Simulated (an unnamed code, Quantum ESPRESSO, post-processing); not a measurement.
# Conductance against width: hexagonal BN layers between Cu(111) leads, part 2 of 2

Wanted: T at the Fermi level along a series, and its decay constant, for hexagonal BN layers between Cu(111) leads.

Quantum ESPRESSO 7.5; plane-wave DFT, PBE, GBRV ultrasoft pseudopotentials; cross-check by the unnamed code with PAW datasets.

So far. Step 9 (The open system, 3 layers): T goes from 0.00194 to 9.7e-5, a factor of 20. Step 10 (The same in the unnamed code, 3 layers): the unnamed code finds T = 9.2e-5 against pwcond's 9.7e-5.

**11. SCF with pw.x, 4 layers**

Level of this step: plane-wave DFT, PBE, GBRV ultrasoft pseudopotentials (Quantum ESPRESSO 7.5).

System of this step: 4 layers of hexagonal BN between Cu(111) leads, 3.2 Å off each face. The cell holds 20 atoms: 12 Cu, 4 B and 4 N. Its edges and angles: a = 2.574 Å, b = 2.574 Å, c = 39.507 Å, α = 90.0°, β = 90.0°, γ = 60.0°. It derives from BN. Regions: left lead, 6 atoms (6 Cu); channel, 8 atoms (4 B and 4 N); right lead, 6 atoms (6 Cu). The structure is stacked along c, and the current runs across the ab planes.

Input file j3.scf.in:

```
&control
  prefix = 'j3.scf'
  outdir = './out'
  pseudo_dir = './pseudo'
  calculation = 'scf'
  tprnfor = .true.
/
&system
  ibrav = 0
  nat = 20
  ntyp = 3
  ecutwfc = 40
  ecutrho = 200
  occupations = 'smearing'
  smearing = 'mv'
  degauss = 0.01
/
&electrons
  conv_thr = 1e-07
  mixing_beta = 0.25
  electron_maxstep = 120
  mixing_mode = 'local-TF'
/
ATOMIC_SPECIES
  Cu  63.5460  cu_pbe_v1.2.uspp.F.UPF
  B   10.8100  b_pbe_v1.4.uspp.F.UPF
  N   14.0070  n_pbe_v1.2.uspp.F.UPF
CELL_PARAMETERS angstrom
  2.57386868351903 0.00000000000000 0.00000000000000
  1.28693434175952 2.22903566593269 0.00000000000000
  0.00000000000000 0.00000000000000 39.50710477835261
ATOMIC_POSITIONS crystal
  Cu  0.000000000000 0.000000000000 0.000000000000
  Cu  0.333333333000 0.333333333000 0.053194355588
  Cu  0.666666667000 0.666666667000 0.106388711177
  Cu  0.000000000000 0.000000000000 0.159583066765
  Cu  0.333333333000 0.333333333000 0.212777422354
  Cu  0.666666667000 0.666666667000 0.265971777942
  B   0.666666667000 0.666666667000 0.346969867222
  N   0.000000000000 0.000000000000 0.346969867222
  B   0.000000000000 0.000000000000 0.431258503878
  N   0.666666667000 0.666666667000 0.431258503878
  B   0.666666667000 0.666666667000 0.515547140534
  N   0.000000000000 0.000000000000 0.515547140534
  B   0.000000000000 0.000000000000 0.599835777190
  N   0.666666667000 0.666666667000 0.599835777190
  Cu  0.000000000000 0.000000000000 0.680833866469
  Cu  0.333333333000 0.333333333000 0.734028222058
  Cu  0.666666667000 0.666666667000 0.787222577646
  Cu  0.000000000000 0.000000000000 0.840416933235
  Cu  0.333333333000 0.333333333000 0.893611288823
  Cu  0.666666667000 0.666666667000 0.946805644412
K_POINTS automatic
  11 11 1 0 0 0
```

Command:

```console
$ OMP_NUM_THREADS=1 mpirun -n 4 pw.x -nk 4 -in j3.scf.in > j3.scf.out
```

Read from the output:

```
free energy  : -67377.8171 eV
Fermi energy : 12.05 eV
```

**12. Transmission with pwcond.x, 4 layers**

Input file j3.cond.in:

```
&inputcond
  outdir = './out'
  prefixt = 'j3.scf'
  tran_file = 'j3.cond.dat'
  bdl = 2.4494897430
  bds = 15.3493086236
  ikind = 1
  ewind = 4.0
  epsproj = 1e-05
  nz1 = 7
  energy0 = 0.4
  denergy = -0.4
/
10
  0.00000000 0.00000000 0.01562500
  0.00000000 0.12500000 0.09375000
  0.00000000 0.25000000 0.09375000
  0.00000000 0.37500000 0.09375000
  0.00000000 0.50000000 0.04687500
  0.12500000 0.25000000 0.09375000
  0.12500000 0.37500000 0.18750000
  0.12500000 0.50000000 0.18750000
  0.25000000 0.50000000 0.09375000
  0.25000000 0.62500000 0.09375000
3
```

Command:

```console
$ OMP_NUM_THREADS=1 mpirun -n 4 pwcond.x -in j3.cond.in > j3.cond.out
```

Read from the output:

* transmission at the Fermi level, one spin: 4.51e-6
* conductance: 4.51e-6 G₀

Per spin; mean over the k mesh across the current. The transmission, zone mean by energy, zero at the Fermi level:

```
energy (eV)  transmission, zone mean
     -0.400                   3.0e-6
      0.000                   4.5e-6
      0.400                   5.9e-6
```

T goes from 9.7e-5 to 4.5e-6, a factor of 21.

**13. The same in the unnamed code, 4 layers**

Level of this step: plane-wave DFT, PBE, unnamed-code PAW (unnamed code).

Input file input.yaml:

```yaml
crystal:
  lattice:
    - [2.5738686835, 0.0, 0.0]
    - [1.2869343418, 2.2290356659, 0.0]
    - [0.0, 0.0, 39.5071047784]
  atoms:
    - { symbol: Cu, position: [0.0, 0.0, 0.0] }
    - { symbol: Cu, position: [0.333333333, 0.333333333, 0.0531943556] }
    - { symbol: Cu, position: [0.666666667, 0.666666667, 0.1063887112] }
    - { symbol: Cu, position: [0.0, 0.0, 0.1595830668] }
    - { symbol: Cu, position: [0.333333333, 0.333333333, 0.2127774224] }
    - { symbol: Cu, position: [0.666666667, 0.666666667, 0.2659717779] }
    - { symbol: B, position: [0.666666667, 0.666666667, 0.3469698672] }
    - { symbol: "N", position: [0.0, 0.0, 0.3469698672] }
    - { symbol: B, position: [0.0, 0.0, 0.4312585039] }
    - { symbol: "N", position: [0.666666667, 0.666666667, 0.4312585039] }
    - { symbol: B, position: [0.666666667, 0.666666667, 0.5155471405] }
    - { symbol: "N", position: [0.0, 0.0, 0.5155471405] }
    - { symbol: B, position: [0.0, 0.0, 0.5998357772] }
    - { symbol: "N", position: [0.666666667, 0.666666667, 0.5998357772] }
    - { symbol: Cu, position: [0.0, 0.0, 0.6808338665] }
    - { symbol: Cu, position: [0.333333333, 0.333333333, 0.7340282221] }
    - { symbol: Cu, position: [0.666666667, 0.666666667, 0.7872225776] }
    - { symbol: Cu, position: [0.0, 0.0, 0.8404169332] }
    - { symbol: Cu, position: [0.333333333, 0.333333333, 0.8936112888] }
    - { symbol: Cu, position: [0.666666667, 0.666666667, 0.9468056444] }
kpoints:
  mp_grid: { grid: [11, 11, 1] }
hamiltonian:
  xc: pbe
scf:
  occupations: { method: fermi_dirac, width: 0.1 }
  convergence: { dr2_threshold: 1.0e-08 }
output:
  transmission: { leads: [[0, 3]], e_range: [-0.4, 0.4], de: 0.4, kmesh: [8, 8] }
  write_potential: true
  write_density: true
  volumetric_format: npy
```

Command:

```console
$ dft run input.yaml --threads 4 --pin off --max-ram 8192MiB --backend cpu --events-out ev --progress --plain --runs-dir out
```

The job ended after 25 s (4 threads; peak memory 1.2 GiB).

Read from the output:

| Item | Value |
| --- | --- |
| free energy | -81670.5344 eV |
| energy at zero smearing | -81670.4830 eV |
| smearing term TS | 0.1029 eV |
| Fermi energy | 12.50 eV |
| symmetry operations | 12 |
| transmission at the Fermi level, one spin | 4.50e-6 |
| lead channels at the Fermi level, one spin | 0.7969 |
| step of the lead's Hamiltonian over a period | 982.5 meV |

Per spin; mean over the k mesh across the current. Table of transmission, zone mean by energy, zero at the Fermi level:

```
energy (eV)  transmission, zone mean
     -0.400                   3.0e-6
      0.000                   4.5e-6
      0.400                   4.2e-6
```

The unnamed code finds T = 4.5e-6 against pwcond's 4.5e-6.

**14. The series side by side**

All levels:

```
level  T by pwcond  T by unnamed  lead channels
    1      0.04026      0.04036         0.7969
    2     0.001936     0.001938         0.8906
    3      9.68e-5      9.17e-5         0.8906
    4      4.51e-6      4.50e-6         0.8906
```

**15. Worked from the printed numbers**

For the narrowest barrier, the Landauer sum over the mesh, Σ w T = 0.0938 × 0.206 + 0.0938 × 0.0776 + 0.1875 × 0.0312 + … = 0.04026.

G = 0.0403 × 77.48 µS = 3.12 µS a cell. Times the area of 5.737 Å², the resistance-area product is A/G = 18.4 fΩ m², the leads' contact resistance included.

Free electrons at 1 an atom (3 atoms in 36.2 Å³) have k_F = 1.349 1/Å and offer A k_F²/4π = 0.83 channels per spin; the lead has 0.80 on this mesh.

**16. Results**

```json
{
 "conductance a cell at 1 layer": "0.0403 G₀",
 "conductance a cell at 2 layers": "0.00194 G₀",
 "conductance a cell at 3 layers": "9.7e-5 G₀",
 "conductance a cell at 4 layers": "4.5e-6 G₀",
 "fall of ln T per layer over the last interval": "3.07"
}
```

In words: The conductance goes from 0.0403 G₀ at 1 layer to 4.5e-6 G₀ at 4 layers (PBE, GBRV ultrasoft). Interval by interval ln T falls by 3.03, 3.00 and 3.07 per layer. Over the last interval each layer cuts T by a factor of 21.5. The unnamed code follows the series within a factor of 1.06. Points with over 2.5 times the mean carry up to 79 % of T, so the means lean on few points, and the mesh was not tested. The geometries are as built, not relaxed, and the leads are short. A semilocal barrier gap is too small, so real barriers mostly pass less.

[Logs are printed without paths, hosts, clocks, repeated set-up lines and the standing remarks that a program may print on its own settings, such as how far it seeks lower states.]

[Hosts, paths, dates, database ids (printed as entryN), source tags and the programs' standing remarks are cut or masked in the printed files.]

[Maps of the electrostatic potential energy from the unnamed code leave out the sawtooth potential of an applied field or a dipole correction, so their vacuum need not be flat; planar profiles and work functions include it.]
